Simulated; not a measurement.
Records of electronic-structure calculations.

```json
{"subject": "Simulated STM of Rh(311)", "lattice_ang": [[2.687, -0.0, 0.0], [-1.3435, 4.4559, 0.0], [0.0, 0.0, 25.0202]], "atoms": [["Rh", 0.8182, 0.6364, 0.3397], ["Rh", 0.0909, 0.1818, 0.3855], ["Rh", 0.3645, 0.7285, 0.4302], ["Rh", 0.6368, 0.2729, 0.478], ["Rh", 0.9081, 0.8154, 0.5227], ["Rh", 0.1788, 0.3573, 0.5686], ["Rh", 0.4552, 0.9089, 0.6182], ["Rh", 0.7279, 0.455, 0.6572]], "method": "plane-wave DFT, PBE, built-in PAW; Tersoff-Hamann images (and 1 further level or step)", "program": "unnamed code", "settings_of_one_run": "cutoff 420 eV, 24×14×1 k-mesh, Fermi-Dirac occupations, smearing width 0.05 eV, surface Rh(311), biases (-0.1, -0.5, -1, 0.1, 0.5, 1) V, heights (2.5, 4) Å", "cost": "4 runs, 10 min in all on 4 threads of Arm Neoverse V1, shared host (the runs of this entry)", "notes": "The program’s warnings: xc potential rough in thin density. Windows of 0.1 eV or less hold few states of the mesh, so their images are sensitive to sampling. The in-plane cell was held at the value typed in, not relaxed. Spin-orbit coupling is left out, which matters for the bands of elements this heavy.", "results": {"work_function": "4.82 eV", "filled_states_sample_bias_minus_0p1_v_setpoint_the_mean_density_at_2p5_a": "corrugation 0.64 Å, highest over Rh", "filled_states_sample_bias_minus_0p1_v_setpoint_the_mean_density_at_4_a": "corrugation 0.26 Å, highest over Rh", "filled_states_sample_bias_minus_0p5_v_setpoint_the_mean_density_at_2p5_a": "corrugation 0.84 Å, highest over Rh", "filled_states_sample_bias_minus_0p5_v_setpoint_the_mean_density_at_4_a": "corrugation 0.37 Å, highest over Rh", "filled_states_sample_bias_minus_1_v_setpoint_the_mean_density_at_2p5_a": "corrugation 0.68 Å, highest over Rh", "filled_states_sample_bias_minus_1_v_setpoint_the_mean_density_at_4_a": "corrugation 0.29 Å, highest over Rh", "empty_states_sample_bias_plus_0p1_v_setpoint_the_mean_density_at_2p5_a": "corrugation 0.74 Å, highest over Rh", "empty_states_sample_bias_plus_0p1_v_setpoint_the_mean_density_at_4_a": "corrugation 0.31 Å, highest over Rh", "empty_states_sample_bias_plus_0p5_v_setpoint_the_mean_density_at_2p5_a": "corrugation 0.86 Å, highest over Rh", "empty_states_sample_bias_plus_0p5_v_setpoint_the_mean_density_at_4_a": "corrugation 0.36 Å, highest over Rh", "empty_states_sample_bias_plus_1_v_setpoint_the_mean_density_at_2p5_a": "corrugation 0.77 Å, highest over Rh", "empty_states_sample_bias_plus_1_v_setpoint_the_mean_density_at_4_a": "corrugation 0.31 Å, highest over Rh"}}
```

[Logs are printed without paths, hosts, clocks, repeated set-up lines and the standing remarks that a program may print on its own settings, such as how far it seeks lower states.]

[Hosts, paths, dates, database ids (printed as entryN), source tags and the programs' standing remarks are cut or masked in the printed files.]
